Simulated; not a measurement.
# YTlSO (built on the sites of a database entry of YTlS2): phonon inputs changed

Which inputs matter for the phonons of YTlSO (built on the sites of a database entry of YTlS2), and which break the run?

Program: an electronic-structure code. Level of theory: DFT LDA, scalar-relativistic, plane waves, PAW. Results are calculated unless marked as measured.

The structure was built from a prototype and need not be the compound's stable phase.

## (1) Set-up

The structure is trigonal, space group R3m (No. 160). Conventional cell: a = 3.639 Å, b = 3.639 Å, c = 21.455 Å, α = 90.00°, β = 90.00°, γ = 120.00°. Nearest to Y lie 3 O at 2.20 Å and 3 S at 2.78 Å. Nearest to Tl lie 3 S at 2.81 Å. O has 3 Y at 2.20 Å nearest. S has 3 Y at 2.78 Å and 3 Tl at 2.81 Å nearest. Farther neighbours and most contacts between anions are not listed.

## (2) Zone-centre response

The cell comes from relaxations at this level that are not shown. The zone centre comes first: it holds the modes that light can see, as far as symmetry allows. The response to a homogeneous field gives the Born charges and the dielectric tensor, and its change with displacement the Raman tensors.

Input file input.yaml:

```yaml
crystal:
  lattice:
    - [1.8195080225, 1.0504918231, 7.1517741229]
    - [-1.8195080225, 1.0504918231, 7.1517741229]
    - [0.0, -2.1009885167, 7.1517734075]
  atoms:
    - { symbol: "Y", position: [0.0149113291, 0.0149113291, 0.0149113291] }
    - { symbol: Tl, position: [0.509493896, 0.509493896, 0.509493896] }
    - { symbol: O, position: [0.7122789187, 0.7122789187, 0.7122789187] }
    - { symbol: S, position: [0.2633158562, 0.2633158562, 0.2633158562] }
kpoints:
  mp_grid: { grid: [9, 9, 9] }
hamiltonian:
  xc: lda
scf:
  occupations: { method: fixed }
output:
  eigenvalues: true
phonons:
  method: dfpt
  dielectric: true
  rigid_motions: translations
  raman: true
```

Launch:

```bash
> dft run input.yaml --threads 8 --pin off --max-ram 14336MiB --backend cpu --events-out ev --progress --plain --runs-dir out
```

Numbers of over 12 decimals in the logs are rounded to 6 here.

What it wrote:

```text
Engine: dft, aarch64-unknown-linux-gnu
Pseudopotentials: kind: paw
Pseudopotential: Y, paw, valence charge 11, recommended cutoff 420 eV (normal), Y.paw
Pseudopotential: Tl, paw, valence charge 13, recommended cutoff 420 eV (normal), Tl.paw
Pseudopotential: O, paw, valence charge 6, recommended cutoff 420 eV (normal), O.paw
Pseudopotential: S, paw, valence charge 6, recommended cutoff 420 eV (normal), S.paw
Functional definition: SPW92
  exchange = slater_x
  correlation = pw_c
Crystal: 4 atoms, lattice volume = 82.019 Å³
Basis set: ecut = 420 eV, 1583 PW (Γ), exchange–correlation on 100×100×100 points (8 copies of the dense FFT grid, shifted against one another)
Bands: 22, of which v1, the nominal top of the filled ones, is band 18 counted from 1 (17 counted from 0)
Symmetry: 6 space group operations
k-points: 205 of 729 (irreducible under 2 space group operations, time reversal used)
Non-local potential: Y, projectors of the file, l = 0: 3, l = 1: 2, l = 2: 2, l = 3: 1
Non-local potential: Tl, projectors of the file, l = 0: 2, l = 1: 2, l = 2: 2, l = 3: 1
Non-local potential: O, projectors of the file, l = 0: 2, l = 1: 2, l = 2: 1
Non-local potential: S, projectors of the file, l = 0: 2, l = 1: 2, l = 2: 2
PAW form: soft (Blöchl's): semilocal exchange-correlation on the pseudo side does not see the compensation charge
PAW frozen core: Y, regenerated for the run's functional, and the local potential with it (the file was generated under x = pbe(κ = 0.804, μ = 0.219515), c = pbe(β = 0.066725))
PAW frozen core: Tl, regenerated for the run's functional, and the local potential with it (the file was generated under x = pbe(κ = 0.804, μ = 0.219515), c = pbe(β = 0.066725))
PAW frozen core: O, regenerated for the run's functional, and the local potential with it (the file was generated under x = pbe(κ = 0.804, μ = 0.219515), c = pbe(β = 0.066725))
PAW frozen core: S, regenerated for the run's functional, and the local potential with it (the file was generated under x = pbe(κ = 0.804, μ = 0.219515), c = pbe(β = 0.066725))
PAW one-centre angular grid: Y, 590 points (default); XC on 64 Gauss nodes
PAW one-centre angular grid: Tl, 590 points (default); XC on 64 Gauss nodes
PAW one-centre angular grid: O, 110 points (default); XC on 64 Gauss nodes
PAW one-centre angular grid: S, 110 points (default); XC on 64 Gauss nodes
Initial density: superposition of atomic densities (neutral atoms: chi_scale 0, normalization atom), corrected by the library's trained network
Initial wavefunctions: pseudopotential atomic-orbital guess
Functional: x = slater, c = lda
SCF iter   1: F=—  HF=-16322.364023 eV  |F-HF|=—  |Δ(HF+E_count)|=         —  Δρ=9.87e-3  dr2=7.86e-2  ethr=1.77e-3  ⟨swp⟩=5.0  Hψ=18534  notcnv=0  defer=393
preconditioner: auto → Resta (q_TF=auto, 2.378 Å⁻¹)  ε∞=4.2  [insulator: Δε(μ)=1.576 eV  Ē_g=13.298 eV  n_scr=22 (ndim 8)  ℏωp=23.9 eV  f_vac=0.000  ε∞_Penn≈4.2]
SCF iter   2: F=—  HF=-16322.348650 eV  |F-HF|=—  |Δ(HF+E_count)|=   1.54e-2  Δρ=4.87e-3  dr2=1.36e-2  ethr=2.18e-4  ⟨swp⟩=2.0  Hψ=9433  notcnv=0  defer=407
SCF iter   3: F=—  HF=-16322.345862 eV  |F-HF|=—  |Δ(HF+E_count)|=   2.79e-3  Δρ=1.86e-3  dr2=2.17e-3  ethr=3.78e-5  ⟨swp⟩=2.0  Hψ=7790  notcnv=0  defer=408
SCF iter   4: F=—  HF=-16322.345395 eV  |F-HF|=—  |Δ(HF+E_count)|=   4.66e-4  Δρ=5.53e-4  dr2=2.17e-4  ethr=6.03e-6  ⟨swp⟩=2.9  Hψ=7080  notcnv=0  defer=410
SCF iter   5: F=—  HF=-16322.345365 eV  |F-HF|=—  |Δ(HF+E_count)|=   3.04e-5  Δρ=8.40e-5  dr2=9.04e-6  ethr=6.03e-7  ⟨swp⟩=2.3  Hψ=6217  notcnv=0  defer=42
SCF iter   6: F=—  HF=-16322.345364 eV  |F-HF|=—  |Δ(HF+E_count)|=   1.27e-6  Δρ=2.63e-5  dr2=7.77e-7  ethr=2.51e-8  ⟨swp⟩=2.4  Hψ=6382  notcnv=0
SCF iter   7: F=—  HF=-16322.345435 eV  |F-HF|=—  |Δ(HF+E_count)|=   7.14e-5  Δρ=5.33e-6  dr2=3.30e-8  ethr=2.16e-9  ⟨swp⟩=2.2  Hψ=7204  notcnv=0
SCF iter   8: F=—  HF=-16322.345435 eV  |F-HF|=—  |Δ(HF+E_count)|=  3.27e-11  Δρ=1.51e-6  dr2=2.60e-9  ethr=9.16e-11  ⟨swp⟩=2.0  Hψ=6970  notcnv=0
SCF iter   9: F=—  HF=-16322.345435 eV  |F-HF|=—  |Δ(HF+E_count)|=  6.00e-11  Δρ=3.13e-7  dr2=1.01e-10  ethr=7.23e-12  ⟨swp⟩=2.1  Hψ=7064  notcnv=0
SCF iter  10: F=-16322.345435 eV  HF=-16322.345435 eV  |F-HF|=3.64e-12  |Δ(HF+E_count)|=  3.09e-11  Δρ=6.89e-8  dr2=4.48e-12  ethr=1.00e-12  ⟨swp⟩=6.3  Hψ=23145  notcnv=0
SCF 1 converged in 10 iterations: F = -16322.345435 eV  dr2 = 4.48e-12
  greatest PAW one-centre occupation: 0.992 electrons in one spin orbital (limit 2), on the Y atom at site 0 (counted from 0), in its partial waves of l = 0
NSCF: frozen V_eff on 10 k-points
DFPT response loops at Γ: preconditioner auto → Resta (q_TF=auto, 2.378 Å⁻¹)  ε∞=6.1 (no band partly filled); β = 1.00, the filter's whole step (`scf.mixing.beta` (0.50) is not read by the response loops at its default; to damp them type it under 1.00, their step now; it binds the ground state too); Broyden in place of MSR1
── the response to a field inside a basis, on 10×10×10 k-points: an SCF that follows is theirs, and a resumed run solves both again ──
Bands: 19, of which v1, the nominal top of the filled ones, is band 18 counted from 1 (17 counted from 0)
k-points: 110
Initial density: handed on by an earlier stage of this run
Initial wavefunctions: pseudopotential atomic-orbital guess (no wavefunctions were taken with the density)
Eigensolver: Dense (110 Hₖ)
SCF iter   1: F=—  HF=-16322.343076 eV  |F-HF|=—  |Δ(HF+E_count)|=         —  Δρ=3.16e-4  dr2=1.57e-5  ethr=1.00e-1
preconditioner: auto → Resta (q_TF=auto, 2.378 Å⁻¹)  ε∞=4.9  [insulator: Δε(μ)=1.541 eV  Ē_g=12.089 eV  n_scr=22 (ndim 8)  ℏωp=23.9 eV  f_vac=0.002  ε∞_Penn≈4.9]
SCF iter   2: F=—  HF=-16322.343072 eV  |F-HF|=—  |Δ(HF+E_count)|=   4.12e-6  Δρ=1.44e-4  dr2=7.57e-6  ethr=4.37e-8
SCF iter   3: F=—  HF=-16322.343071 eV  |F-HF|=—  |Δ(HF+E_count)|=   1.14e-6  Δρ=7.57e-5  dr2=8.21e-7  ethr=2.10e-8
SCF iter   4: F=—  HF=-16322.343071 eV  |F-HF|=—  |Δ(HF+E_count)|=   2.16e-7  Δρ=2.50e-6  dr2=3.61e-9  ethr=2.28e-9
SCF iter   5: F=—  HF=-16322.343071 eV  |F-HF|=—  |Δ(HF+E_count)|=  9.64e-11  Δρ=7.35e-7  dr2=4.68e-10  ethr=1.00e-11
SCF iter   6: F=-16322.343071 eV  HF=-16322.343071 eV  |F-HF|=1.82e-12  |Δ(HF+E_count)|=  1.82e-11  Δρ=1.29e-7  dr2=1.80e-11  ethr=1.30e-12
SCF 1 converged in 6 iterations: F = -16322.343071 eV  dr2 = 1.80e-11
DFPT response loops at Γ: preconditioner auto → Resta (q_TF=auto, 2.378 Å⁻¹)  ε∞=6.2 (no band partly filled); β = 1.00, the filter's whole step (`scf.mixing.beta` (0.50) is not read by the response loops at its default; to damp them type it under 1.00, their step now; it binds the ground state too); Broyden in place of MSR1
DFPT response loops at Γ: mixed as the last ones told, above
SCF converged after 10 iterations
Free energy (F): -16322.345435 eV
Harris-Foulkes:  -16322.345435 eV  (|F-HF|=3.64e-12)
Internal energy: -16322.345435 eV  (E = F + TS)
E sigma→0 (E₀):  -16322.345435 eV
Fermi energy:    8.159928 eV
--- Per-component energies (eV) ---
  E_band       = -106.268773
  E_kinetic    = 923.593386
  E_local      = -2018.316538  (includes V_loc(G=0)·N_el)
  E_nonlocal   = 454.824351
  E_hartree    = 716.192426
  E_xc         = -572.421481
  E_vxc        = -526.407174  (∫ρ·V_xc dr)
  E_paw        = -13307.504453  (= ΣΔE_a)
  E_vpaw       = -372.350127  (= ΣTr[D̂ρ^β])
  E_aug_tail   = 0.002510  (compensation charges beyond the density's cutoff)
  E_ewald      = -2519.153781
  E_core_change = 0.438144  (= ΣΔE_core)
  E_smearing   = -0.000000  (= −TS)
  E_closure    = 0.000000  (closes the sum)
  Σ components = -16322.345435   (vs F -16322.345435, Δ=0.00e0)
--- Band table (eV; the first three rows and the last of 205) ---
  k-point 0: bands = [... 14 lower, 5.8602, 6.5228, 8.1350, 8.1350, 12.1871, 12.7265, 12.7627, 12.7627]
  k-point 1: bands = [... 14 lower, 5.8118, 6.8036, 7.7013, 7.9749, 12.0870, 12.3939, 12.9419, 13.2109]
  k-point 2: bands = [... 14 lower, 5.4903, 6.7719, 7.5155, 7.6305, 11.4665, 12.1261, 13.2801, 13.4710]
  k-point 204: bands = [... 14 lower, 5.1154, 7.4691, 7.9923, 8.0542, 11.6020, 12.1462, 12.8669, 13.0933]
--- Phonons (Γ-DFPT): 8 representative perturbations + reference, on 205 of 729 k-points (Σ response iterations 26) ---
  k mesh reduced under 2 symmetry operations, with k and −k counted as one. Each operation leaves every solved perturbation unchanged. A smaller set is not considered because the run solves the response to a homogeneous field
  ASR residual: 5.743e-5 → 0.000e0 eV/Å²; symmetrization residual: 2.237e-4 eV/Å²
  ASR residual per site (eV/Å²): 8.71e-6 3.57e-5 5.74e-5 3.91e-5
  Γ frequencies (cm⁻¹): 0.00 0.00 0.00 59.65 59.65 117.83 191.19 191.19 260.57 350.32 388.19 388.19
  ε∞ (high-frequency dielectric tensor):
        7.502618     0.000000     0.000000
        0.000000     7.502618     0.000000
        0.000000     0.000000     6.372516
  ε⁰ (static dielectric tensor: ions relaxed, cell fixed):
       17.958340     0.000000     0.000000
        0.000000    17.958340     0.000001
        0.000000     0.000001    15.396759
  ε⁰ − ε∞ (ionic part):
       10.455722     0.000000     0.000000
        0.000000    10.455722     0.000000
        0.000000     0.000000     9.024243
  softest optical mode at Γ: 59.65 cm⁻¹; the repairs (sum rule, projections) moved no ω² at Γ by more than (6.83 cm⁻¹)²
  Born effective charges Z* (e; rows j = field, columns β = displacement):
    site 0:
         4.38635   -0.00000   -0.00000
        -0.00000    4.38635    0.00000
        -0.00000    0.00000    3.67423
    site 1:
         1.71670   -0.00000   -0.00000
        -0.00000    1.71670    0.00000
        -0.00000    0.00000    1.68389
    site 2:
        -3.32213    0.00000   -0.00000
         0.00000   -3.32213   -0.00000
        -0.00000   -0.00000   -2.97797
    site 3:
        -2.78091   -0.00000    0.00000
        -0.00000   -2.78091   -0.00000
         0.00000   -0.00000   -2.38015
  Z* charge neutrality: 2.953e-3 e pre-enforcement
  solved inside a basis spanned on kpoints, on 10×10×10 k-points transformed towards the longest dipole: ε∞ is read to err by 2.3e-2, Z* by 1.6e-2 e (field_mesh: kpoints solves on kpoints); Z* is corrected for what the basis lacks
  Raman tensors (in the event stream and the table raman_tensors.tsv): an entry may err by 4.0e-1 Å², one of the second-order susceptibility by 1.4e0 pm/V (basis, points and sum rule); their sum over the sites missed zero by 3.918e-4 Å² ahead of its enforcement
  optical modes at Γ without the LO–TO term, one row a degenerate level:
      ω (cm⁻¹)  modes    IR ((D/Å)²/amu)  static Raman (Å⁴/amu)  depolarisation
         59.65      2             0.3625                10.5988           0.750
        117.83      1             1.1044               122.7852           0.122
        191.19      2            16.8406                30.4647           0.750
        260.57      1            16.3993                74.7076           0.101
        350.32      1             3.1845               133.9704           0.009
        388.19      2            36.4077               119.4236           0.750
  optical modes at Γ + LO–TO along q̂ = [1.0000, 0.0000, 0.0000]:
      ω (cm⁻¹)  modes    IR ((D/Å)²/amu)  static Raman (Å⁴/amu)  depolarisation
         59.65      1             0.1812                 5.2994           0.750
         61.88      1             0.0335                 2.8489           0.750
        117.83      1             1.1044               122.7852           0.122
        191.19      1             8.4203                15.2323           0.750
        233.08      1             2.9007                 1.8618           0.750
        260.57      1            16.3993                74.7076           0.101
        350.32      1             3.1845               133.9704           0.009
        388.19      1            18.2039                59.7118           0.750
        474.93      1            23.8711                23.5905           0.750
  optical modes at Γ + LO–TO along q̂ = [0.0000, 1.0000, 0.0000]:
      ω (cm⁻¹)  modes    IR ((D/Å)²/amu)  static Raman (Å⁴/amu)  depolarisation
         59.65      1             0.1812                 5.2994           0.750
         61.88      1             0.0335                 2.8489           0.750
        117.83      1             1.1044               122.7852           0.122
        191.19      1             8.4203                15.2323           0.750
        233.08      1             2.9007                 1.8618           0.750
        260.57      1            16.3993                74.7076           0.101
        350.32      1             3.1845               133.9704           0.009
        388.19      1            18.2039                59.7118           0.750
        474.93      1            23.8711                23.5905           0.750
  optical modes at Γ + LO–TO along q̂ = [0.0000, 0.0000, 1.0000]:
      ω (cm⁻¹)  modes    IR ((D/Å)²/amu)  static Raman (Å⁴/amu)  depolarisation
         59.65      2             0.3625                10.5988           0.750
        125.53      1             0.1872               123.5045           0.045
        191.19      2            16.8406                30.4647           0.750
        326.04      1             2.6045                16.0587           0.385
        388.19      1            18.2039                59.7118           0.750
        388.19      1            18.2039                59.7118           0.750
        408.49      1            17.8965               319.3765           0.121
```

The job ended after 4.5 min (8 threads of Arm Neoverse V2, shared host; peak memory 2.8 GiB; 34 min of CPU time).

Numbers from this step:

```
gap on the k-mesh                                       : 1.634 eV
volume per atom                                         : 20.50 Å³
sum-rule residual before enforcement                    : 5.74e-5 eV/Å²
miss of the charge sum rule                             : 0.002953 e
estimated error of the dielectric tensor                : 0.02320
estimated error of the Born charges                     : 0.01590 e
point group                                             : 3m
highest optical mode at the zone centre (no LO-TO term) : 388.2 cm⁻¹
lowest optical zone-centre mode                         : 59.65 cm⁻¹
mean high-frequency dielectric constant                 : 7.126
largest Born charge (third of the trace)                : 4.149 e
mean static dielectric constant                         : 17.10
top of the zone-centre spectrum with the field          : 474.9 cm⁻¹
```

Without the LO-TO term. Patterns of degenerate modes are one choice out of their space. The modes at Γ (shares of kinetic energy by element, %):

```csv
mode,frequency (cm⁻¹),symmetry,Y %,Tl %,O %,S %
1,0.0,acoustic,26,60,5,9
2,0.0,acoustic,26,60,5,9
3,0.0,acoustic,26,60,5,9
4,59.6,E,49,39,8,5
5,59.6,E,49,39,8,5
6,117.8,A1,40,39,15,6
7,191.2,E,13,1,0,85
8,191.2,E,13,1,0,85
9,260.6,A1,32,0,19,49
10,350.3,A1,2,1,61,36
11,388.2,E,12,0,87,1
12,388.2,E,12,0,87,1
```

Displacements in mode 4 (59.6 cm⁻¹), the largest set to 1:
```
Y1   1.00  0.39  0.00
Tl2 -0.59 -0.23  0.00
O3   0.95  0.37  0.00
S4   0.51  0.20  0.00
```

Displacements in mode 7 (191.2 cm⁻¹), the largest set to 1:
```
Y1   0.00 -0.24  0.00
Tl2  0.00 -0.05  0.00
O3   0.00 -0.06  0.00
S4   0.00  1.00  0.00
```

Before it was imposed, the acoustic sum rule was missed by 5.7e-5 eV/Å² and the charge sum rule by 0.0030 e. Small misses are needed for a sound result but don't prove that mesh and cutoff are converged. The lowest optical mode is real, 59.6 cm⁻¹.

[end of part 1 of 2]

[Logs are printed without paths, hosts, clocks, repeated set-up lines and the standing remarks that a program may print on its own settings, such as how far it seeks lower states.]

[Hosts, paths, dates, database ids (printed as entryN), source tags and the programs' standing remarks are cut or masked in the printed files.]
